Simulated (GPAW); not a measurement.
### Work function of H-GaN-H chair monolayer at several levels

The cell holds 4 atoms: 2 H, 1 N and 1 Ga. Cell: a = 3.210 Å, b = 3.210 Å, c = 17.345 Å, α = 90.0°, β = 90.0°, γ = 120.0°. Vacuum lies along c.

```
method                                                                              : GPAW, PAW setups; slab in vacuum (and 2 further levels or steps)
program                                                                             : GPAW 26.7.0
settings of one run                                                                 : mode pw, cutoff 500 eV, PBE, k mesh (12, 12), fermi-dirac smearing, smearing width 0.05 eV, nbands 200, dipole on, probe 4.8 Å, vac 7 Å
cost                                                                                : 10 runs, 4.2 min in all on 1 thread of Arm Neoverse V2, shared host (the runs of this entry)
notes                                                                               : The levels nearest the Fermi level on the mesh lie 2.97 eV apart, so the slab is gapped there: the smearing puts the Fermi level inside the gap, and from either face the ionisation energy is the work function plus 1.0 eV. Both are Kohn-Sham levels on the mesh, and semilocal gaps are too small, so the affinity tends to come out too large and the ionisation energy too small. Work functions of a gapped slab move with the place of the Fermi level in the gap; over the runs without a planted fault the highest filled level on the mesh lies 7.36 (revPBE) to 7.86 eV (vdW-DF2) under the upper vacuum level. The relaxation of atoms and cell ran in a fully periodic cell without the dipole layer, so the atoms of this polar layer felt a small spurious field. The layer’s cell and atoms come from the relaxation; spin-orbit coupling and temperature are left out.
work function, upper and lower face (Fermi level placed in the gap by the smearing) : 6.389 and 3.140 eV
ionisation energy from the upper face (highest filled level on the mesh)            : 7.41 eV
electron affinity from the upper face (lowest empty Kohn-Sham level on the mesh)    : 4.44 eV
dipole along the normal                                                             : -0.160 e Å
```

With plane waves and PBE the ionisation energy from the upper face is 7.41 eV and the Kohn-Sham electron affinity 4.44 eV. The two faces differ by 3.2 eV, the step that the slab's dipole makes (e p/(ε0 A) gives 3.3 eV), so the dipole layer is needed.

[Logs are printed without paths, hosts, clocks, repeated set-up lines and the standing remarks that a program may print on its own settings, such as how far it seeks lower states.]

[Hosts, paths, dates, database ids (printed as entryN), source tags and the programs' standing remarks are cut or masked in the printed files.]
